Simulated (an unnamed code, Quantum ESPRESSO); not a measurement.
# hBN, 3×3 cell, one N replaced by O: simulated STM images, part 4 of 5

Aim: filled- and empty-state images of hBN, 3×3 cell, one N replaced by O in the Tersoff-Hamann picture.

Quantum ESPRESSO 7.5; plane-wave DFT, PBE, GBRV ultrasoft pseudopotentials; geometry and cross-check by the unnamed code with PAW datasets.

So far. Step 2 (Geometry from the unnamed code): The relaxation lowers the energy by 10 meV an atom. Step 4 (Electrostatic potential): A straight line through the vacuum has a slope of 5 meV/Å; the tail of the density may enter that fit.

**7. States from 0 to 1 eV**

ildos1.in reads:

```
&inputpp
  prefix = 'nscf'
  outdir = './out'
  filplot = 'ildos1.dat'
  plot_num = 10
  emin = 0.8788
  emax = 1.8788
/
```

Launch:

```bash
OMP_NUM_THREADS=1 mpirun -n 4 pp.x -in ildos1.in > ildos1.out
```

Numbers from this step:

```
corrugation, 0 to 1 eV, current set at 3.5 Å                                   : 1.130 Å
decay constant κ of the states from 0 to 1 eV (the density falls as exp(−2κz)) : 0.3786 Å⁻¹
```

Window 0 to 1 eV. Table of planar mean of the window's density by height over the top atom:

```tsv
height over the top atom (Å)	planar mean of the window's density (e/Å³)
1.50	0.0154
1.70	0.0122
1.90	0.0101
2.10	0.00853
2.30	0.00734
2.50	0.00635
2.70	0.00548
2.90	0.00473
3.10	0.00407
3.30	0.00349
3.50	0.00300
3.70	0.00257
3.90	0.00221
4.10	0.00189
4.30	0.00162
4.50	0.00138
4.70	0.00118
4.90	0.00101
```

Density over a1 and a2. Window 0 to 1 eV about the Fermi level; constant height, 2.5 Å over the top atom.

Values in units of 1e-2 e/Å³, 12 rows by 16 columns, each cell a mean:
```
0.9 1.0 1.1 1.0 0.9 0.7 0.6 0.6 0.5 0.4 0.4 0.5 0.5 0.6 0.6 0.7
0.9 1.0 0.9 0.8 0.7 0.6 0.5 0.5 0.4 0.4 0.4 0.5 0.5 0.6 0.6 0.7
0.7 0.7 0.7 0.6 0.5 0.5 0.5 0.4 0.4 0.4 0.4 0.5 0.5 0.5 0.6 0.6
0.6 0.6 0.5 0.5 0.5 0.5 0.4 0.4 0.4 0.4 0.4 0.5 0.5 0.5 0.5 0.6
0.5 0.5 0.6 0.5 0.5 0.5 0.5 0.5 0.5 0.5 0.5 0.5 0.5 0.6 0.5 0.5
0.5 0.6 0.6 0.5 0.5 0.5 0.5 0.5 0.5 0.5 0.5 0.5 0.6 0.5 0.5 0.5
0.5 0.5 0.6 0.6 0.6 0.6 0.6 0.6 0.6 0.6 0.5 0.5 0.5 0.5 0.5 0.5
0.5 0.6 0.7 0.7 0.8 0.8 0.8 0.8 0.7 0.6 0.6 0.5 0.5 0.5 0.5 0.5
0.7 0.8 0.9 1.0 1.0 1.0 1.0 1.0 0.8 0.7 0.6 0.5 0.5 0.5 0.5 0.6
0.8 1.0 1.1 1.1 1.1 1.1 1.1 1.0 0.8 0.6 0.5 0.6 0.6 0.5 0.6 0.6
0.9 1.0 1.1 1.1 1.1 1.1 1.0 0.8 0.6 0.5 0.5 0.5 0.5 0.5 0.6 0.7
0.9 1.0 1.1 1.1 1.0 0.9 0.8 0.6 0.5 0.5 0.5 0.5 0.5 0.5 0.6 0.7
```
Columns: a1 from 0 to 0.972; rows upwards: a2 from 0 to 0.972.

Density over a1 and a2. Window 0 to 1 eV about the Fermi level; constant height, 3.5 Å over the top atom.

Ten even steps from '_' (2.07 × 1e-3 e/Å³) to '@' (4.73 × 1e-3 e/Å³), each cell a mean:
```
**####%%%%%%%%%%%%####**++====----::......__________......::::----==++++
****##############**++++==----::::....________________....::::----==++++
******####******++++==----::::......__________________....::::----====++
++++++++++++++====----::::......______________________....::::::----====
==============----::::::......________________________......::::----====
--------------::::::......__________________________........::::::------
----::::::::::::........____________________________........::::::::::::
::::::::::::............__________________________............::::::::::
........................................................................
........................................................................
................::::::::::::::::::::::::::::::::........................
......::::::::::::::--------------------::::::::::::....................
..::::::::--------====================--------::::::::..................
::::::----======++++++++++++++++++++======------::::::..................
::----====++++********************++++++====----::::::..............::::
--====++++****####################**++++====----::::..............::::::
==++++**####%%%%%%%%%%%%%%%%%%####****++==----::::::..........::::::----
++++**##%%%%%%@@@@@@@@@@@@%%%%####**++====--::::::............::::----==
++**##%%%%@@@@@@@@@@@@@@@@%%%%##**++++==----::::............::::::--====
**####%%@@@@@@@@@@@@@@@@%%%%##**++++==--::::::..............::::----==++
**##%%%%@@@@@@@@@@@@@@%%%%##**++====--::::..................::::--==++++
**##%%%%@@@@@@@@@@%%%%##****++====--::::........____......::::----==++++
```
Columns: a1 from 0 to 0.972; rows upwards: a2 from 0 to 0.972.

Tip height over the top atom over a1 and a2. Window 0 to 1 eV about the Fermi level; constant current, set by the mean density at 3.5 Å.

Ten even steps from '0' (2.90 Å) to '9' (4.02 Å), each cell a mean:
```
888999998887766544322111112233455677
788888888776655433221111112233455667
778888777665544322110000112233445667
777777666554433211100000112233445566
666666555443322110000000112233445556
555555444332211100000001112223344555
444444333222111100000011122233334444
444333332222111111111111222233333444
333333332222222222222222222333333333
333333333333333333333333333333333333
233333333333444444433333333333322222
333334444445555555544444333332222222
333444555566666666555544433332222223
344555666677777776666554443332222233
455666777788888777766554443333233334
556677888888888887776554433333333344
667788899999998888776554433333333445
677889999999999887766544333333334456
778899999999998887665443333333344566
788999999999988876654433222233345567
788999999999887766543322222223445667
888999999998877655433222222223445667
```
Columns: a1 from 0 to 0.972; rows upwards: a2 from 0 to 0.972.

**8. Image for the window -0.4 to 0.4 eV**

ildos2.in reads:

```
&inputpp
  prefix = 'nscf'
  outdir = './out'
  filplot = 'ildos2.dat'
  plot_num = 10
  emin = 0.4788
  emax = 1.2788
/
```

Launch:

```bash
OMP_NUM_THREADS=1 mpirun -n 4 pp.x -in ildos2.in > ildos2.out
```

Numbers from this step:

- corrugation, -0.4 to 0.4 eV, current set at 3.5 Å: 0.5479 Å
- decay constant κ of the states from -0.4 to 0.4 eV (the density falls as exp(−2κz)): 0.3919 Å⁻¹

Window -0.4 to 0.4 eV. Table of planar mean of the window's density by height over the top atom:

```tsv
height over the top atom (Å)	planar mean of the window's density (e/Å³)
1.50	0.00700
1.70	0.00516
1.90	0.00399
2.10	0.00322
2.30	0.00267
2.50	0.00226
2.70	0.00192
2.90	0.00164
3.10	0.00140
3.30	0.00120
3.50	0.00102
3.70	8.8e-4
3.90	7.5e-4
4.10	6.4e-4
4.30	5.5e-4
4.50	4.7e-4
4.70	4.0e-4
4.90	3.4e-4
```

Tip height over the top atom over a1 and a2. Window -0.4 to 0.4 eV about the Fermi level; constant current, set by the mean density at 3.5 Å.

Values in Å, 12 rows by 16 columns, each cell a mean:
```
3.66 3.72 3.73 3.71 3.65 3.57 3.50 3.43 3.38 3.33 3.32 3.34 3.38 3.44 3.50 3.58
3.64 3.67 3.66 3.61 3.53 3.46 3.41 3.36 3.31 3.27 3.29 3.33 3.39 3.43 3.49 3.57
3.57 3.58 3.55 3.49 3.43 3.38 3.35 3.30 3.25 3.25 3.29 3.34 3.38 3.42 3.47 3.53
3.49 3.48 3.45 3.41 3.38 3.35 3.32 3.29 3.28 3.29 3.32 3.35 3.38 3.41 3.45 3.48
3.42 3.42 3.41 3.39 3.37 3.35 3.35 3.35 3.35 3.35 3.36 3.38 3.40 3.41 3.42 3.42
3.40 3.41 3.41 3.40 3.40 3.40 3.41 3.42 3.40 3.40 3.40 3.41 3.41 3.40 3.39 3.38
3.40 3.43 3.45 3.46 3.48 3.49 3.50 3.49 3.48 3.46 3.44 3.42 3.40 3.38 3.37 3.38
3.45 3.51 3.55 3.58 3.60 3.61 3.60 3.59 3.57 3.53 3.48 3.43 3.40 3.38 3.39 3.41
3.54 3.61 3.66 3.69 3.71 3.71 3.70 3.67 3.62 3.55 3.48 3.43 3.41 3.40 3.42 3.47
3.61 3.69 3.74 3.76 3.77 3.76 3.73 3.68 3.60 3.51 3.44 3.41 3.40 3.41 3.45 3.52
3.65 3.72 3.77 3.78 3.78 3.75 3.69 3.62 3.52 3.44 3.40 3.39 3.39 3.41 3.47 3.56
3.67 3.73 3.77 3.77 3.74 3.68 3.60 3.51 3.43 3.38 3.36 3.36 3.38 3.42 3.49 3.58
```
Columns: a1 from 0 to 0.972; rows upwards: a2 from 0 to 0.972.

**9. The same in the unnamed code**

As a check, the same structure is run in the unnamed code.

Level of this step: plane-wave DFT, PBE, unnamed-code PAW (unnamed code).

input.yaml reads:

```yaml
crystal:
  lattice:
    - [7.536, 0.0, 0.0]
    - [-3.768, 6.5263674429, 0.0]
    - [0.0, 0.0, 15.0]
  atoms:
    - { symbol: O, position: [0.2222222222, 0.1111111111, 0.5], spin: 1.0 }
    - { symbol: "N", position: [0.2225966062, 0.4439635133, 0.5] }
    - { symbol: "N", position: [0.2225966062, 0.7786330929, 0.5] }
    - { symbol: "N", position: [0.5547002404, 0.1107367272, 0.5] }
    - { symbol: "N", position: [0.5547002404, 0.4439635133, 0.5] }
    - { symbol: "N", position: [0.5555555556, 0.7777777778, 0.5] }
    - { symbol: "N", position: [0.8893698201, 0.1107367272, 0.5] }
    - { symbol: "N", position: [0.8888888889, 0.4444444444, 0.5] }
    - { symbol: "N", position: [0.8893698201, 0.7786330929, 0.5] }
    - { symbol: B, position: [0.1074616265, 0.2258717068, 0.5] }
    - { symbol: B, position: [0.1108762679, 0.5554381339, 0.5] }
    - { symbol: B, position: [0.1074616265, 0.8815899197, 0.5] }
    - { symbol: B, position: [0.4517434136, 0.2258717068, 0.5] }
    - { symbol: B, position: [0.4452025465, 0.5570717597, 0.5] }
    - { symbol: B, position: [0.4452025465, 0.8881307868, 0.5] }
    - { symbol: B, position: [0.7778951994, 0.2224570654, 0.5] }
    - { symbol: B, position: [0.7778951994, 0.5554381339, 0.5] }
    - { symbol: B, position: [0.7762615736, 0.8881307868, 0.5] }
magnetization:
  spin_polarized: true
kpoints:
  mp_grid: { grid: [7, 7, 1] }
hamiltonian:
  xc: pbe
scf:
  occupations: { method: fermi_dirac, width: 0.05 }
  convergence: { dr2_threshold: 1.0e-08 }
output:
  band_densities:
    - { e_range: [-1.0, 0.0] }
    - { e_range: [0.0, 1.0] }
    - { e_range: [-0.4, 0.4] }
  write_potential: true
  write_density: true
  volumetric_format: npy
```

Launch:

```bash
dft run input.yaml --threads 4 --pin off --max-ram 8192MiB --backend cpu --events-out ev --progress --plain --runs-dir out
```

Numbers of over 12 decimals in the logs are rounded to 6 here.

The log of the run:

```text
[...]
Crystal: 18 atoms, lattice volume = 737.741 Å³
Basis set: ecut = 420 eV, 14511 PW (Γ)
Bands: 55, of which v1, the nominal top of the filled ones, is band 37 counted from 1 (36 counted from 0)
Symmetry: 12 space group operations
[...]
k-points: 8 of 49 (time reversal used)
[...]
Starting moments: Σ|m| = 1 μB on 1 of 18 sites
[...]
SCF iter   1: F=—  HF=-5076.792010 eV  |F-HF|=—  |Δ(HF+E_count)|=         —  Δρ=4.03e-2 (↑3.77e-2 ↓4.03e-2)  dr2=4.51e1  dr2_m=6.65e-1  M=0.156 μB ∫|m|=0.306 μB  β_m=0.30  ethr=3.10e-3  ⟨swp⟩=8.9  Hψ=5047  notcnv=0  defer=29
[...]
SCF iter  20: F=-5061.232849 eV  HF=-5061.232849 eV  |F-HF|=2.73e-10  |Δ(HF+E_count)|=  2.78e-10  Δρ=3.41e-8 (↑3.41e-8 ↓3.17e-8)  dr2=1.99e-11  dr2_m=4.57e-12  M=0.996 μB ∫|m|=1.270 μB  ethr=1.00e-12  ⟨swp⟩=2.0  Hψ=2540  notcnv=0
SCF 1 converged in 20 iterations: F = -5061.232849 eV  dr2 = 1.99e-11
[...]
SCF converged after 20 iterations
an eigenvalue changed by more than its tolerance at an iteration that met the thresholds in force, so the SCF went on 1 time: the last check found none over its tolerance
Magnetization: 0.9963 μB (36.9981 up, 36.0019 down)
Absolute magnetization: 1.2704 μB (∫|ρ↑−ρ↓|, with the PAW one-centre terms)
[...]
Per-site moments (μB) at R_I (Å): [(0.015455, 0.617900), (-0.013328, 0.587436), (-0.013328, 0.587436), (-0.013328, 0.587436), (-0.013328, 0.587436), (-0.018801, 0.594169), (-0.013328, 0.587436), (-0.00576617, 0.597618), (-0.013328, 0.587436), (0.037784, 0.587436), (0.016819, 0.597618), (0.037784, 0.587436), (0.037784, 0.587436), (0.037928, 0.594169), (0.037928, 0.594169), (0.016819, 0.597618), (0.016819, 0.597618), (0.037928, 0.594169)]
Free energy (F): -5061.232849 eV
[...]
Internal energy: -5061.189215 eV  (E = F + TS)
E sigma→0 (E₀):  -5061.211032 eV
Entropy (-TS):   -0.043634 eV (-2.424 meV/atom)
Fermi energy:    0.895170 eV
[...]
--- Band table (eV; the first three rows and the last of 16) ---
  k-point 0 ↑: bands = [... 33 lower, -5.3068, -4.1671, -3.6679, 0.7686, 0.7686, 0.8745, 1.7851, 2.1075, ... 14 higher]
  k-point 1 ↑: bands = [... 33 lower, -5.3849, -4.2301, -3.7832, 0.8128, 0.8526, 0.9517, 1.7176, 2.0217, ... 14 higher]
  k-point 2 ↑: bands = [... 33 lower, -5.0908, -4.3834, -4.0944, 0.9075, 1.0823, 1.1756, 1.3251, 2.0327, ... 14 higher]
  k-point 7 ↓: bands = [... 33 lower, -4.7750, -4.4435, -4.2981, 1.2686, 1.3172, 1.4149, 1.9240, 2.2545, ... 14 higher]
--- Band densities, each state counted as filled ---
  window                                       electrons  max residual (eV)  cut levels
  e_range: [-1, 0]                   1.163265 + 0.000000             9.4e-7           0
  e_range: [0, 1]                    3.326531 + 3.612245             1.5e-4           0
  e_range: [-0.4, 0.4]               2.632653 + 0.673469             5.2e-6           0
```

Wall time 46 s (4 threads); peak memory 1.6 GiB.

Numbers from this step:

```
free energy                                                                         : -5061.2328 eV
energy at zero smearing                                                             : -5061.2110 eV
smearing term TS                                                                    : 0.04363 eV
Fermi energy                                                                        : 0.8952 eV
magnetization                                                                       : 0.9963 μB
absolute magnetization                                                              : 1.270 μB
corrugation, -1 to 0 eV, current set at 3.5 Å                                       : 1.191 Å
decay constant κ of the states from -1 to 0 eV (the density falls as exp(−2κz))     : 0.5143 Å⁻¹
apparent barrier height (κ/0.512)², -1 to 0 eV                                      : 1.008 eV
corrugation, 0 to 1 eV, current set at 3.5 Å                                        : 0.9586 Å
decay constant κ of the states from 0 to 1 eV (the density falls as exp(−2κz))      : 0.4348 Å⁻¹
apparent barrier height (κ/0.512)², 0 to 1 eV                                       : 0.7203 eV
corrugation, -0.4 to 0.4 eV, current set at 3.5 Å                                   : 0.5518 Å
decay constant κ of the states from -0.4 to 0.4 eV (the density falls as exp(−2κz)) : 0.4310 Å⁻¹
```

Tip height over the top atom over a1 and a2. Window -1 to 0 eV about the Fermi level; constant current, set by the mean density at 3.5 Å.

Ten even steps from '_' (2.81 Å) to '@' (4.00 Å):
```
##%%%%@@@@@@%%%%##++==--========================--==++
##%%%%@@@@%%%%##++==--==========================--==++
##%%%%%%%%%%##++==--============----============--==++
##%%%%%%%%##**==----==========--::--==========----==**
####%%####**==::--==========--....--==========--::==**
########**==--::--========--..__..--========--::--==**
********++--::----======--::....::--======----::--++**
****++++==------========----------========------==++++
++++====------============================------====++
========----==============================----========
======================================================
----======--------==============--------======--------
----====----------============----------====----::::::
----====----::::----======----::::----====----::::::::
--========----::------------::----========--::::..::::
======++++======================++++======--::::::::--
==++++********++++++++++++********++++====--::::::--==
++****############**############****++====--------====
****####%%%%%%%%%%%%%%%%%%%%####****++====------====++
**##%%%%%%%%%%%%%%%%%%%%%%%%%%##**++================++
####%%%%@@@@@@@@@@@@@@@@%%%%####**++==============++**
##%%%%@@@@@@@@@@@@@@@@@@%%%%##**++==----====----==++**
##%%%%@@@@@@@@@@@@@@@@%%%%##**==--------==--------==**
##%%%%@@@@@@@@@@@@@@%%%%##**==--::----====----::--==**
##%%%%@@@@@@@@@@@@%%%%##++==::::----======----::::==++
##%%%%@@@@@@@@@@%%%%##++==--------========--------==++
**%%%%@@@@@@@@%%%%**++==----==================----==++
```
Columns: a1 from 0 to 0.963; rows upwards: a2 from 0 to 0.963.

Tip height over the top atom over a1 and a2. Window 0 to 1 eV about the Fermi level; constant current, set by the mean density at 3.5 Å.

Ten even steps from '0' (3.01 Å) to '9' (3.96 Å):
```
788999887765432211112234567
788888877654332111112334567
778887766543321100112334566
777777665433211000112334566
667666554322110000112234556
666655443221100000112234455
555544332211000000112233445
444443322111000001112233444
444333222111111111122233344
333333222111111111222333333
333332222222222222222333333
233333222223332222233333222
223333333333333333333322222
233333344444444433333322222
233344455555555444333222222
334445566666665544433222222
344556667777666554433222223
445667777777776654433222233
456677888888776654433323334
567788889888877654433333344
667889999998876654333333345
678899999998876544333333445
778999999998776543332333456
788999999988765433222233456
788999999887665432222234566
789999999877654322222234567
788999988776543221112234567
```
Columns: a1 from 0 to 0.963; rows upwards: a2 from 0 to 0.963.

(Part 4 of 5 ends here.)

[Logs are printed without paths, hosts, clocks, repeated set-up lines and the standing remarks that a program may print on its own settings, such as how far it seeks lower states.]

[Hosts, paths, dates, database ids (printed as entryN), source tags and the programs' standing remarks are cut or masked in the printed files.]

[Maps of the electrostatic potential energy from the unnamed code leave out the sawtooth potential of an applied field or a dipole correction, so their vacuum need not be flat; planar profiles and work functions include it.]
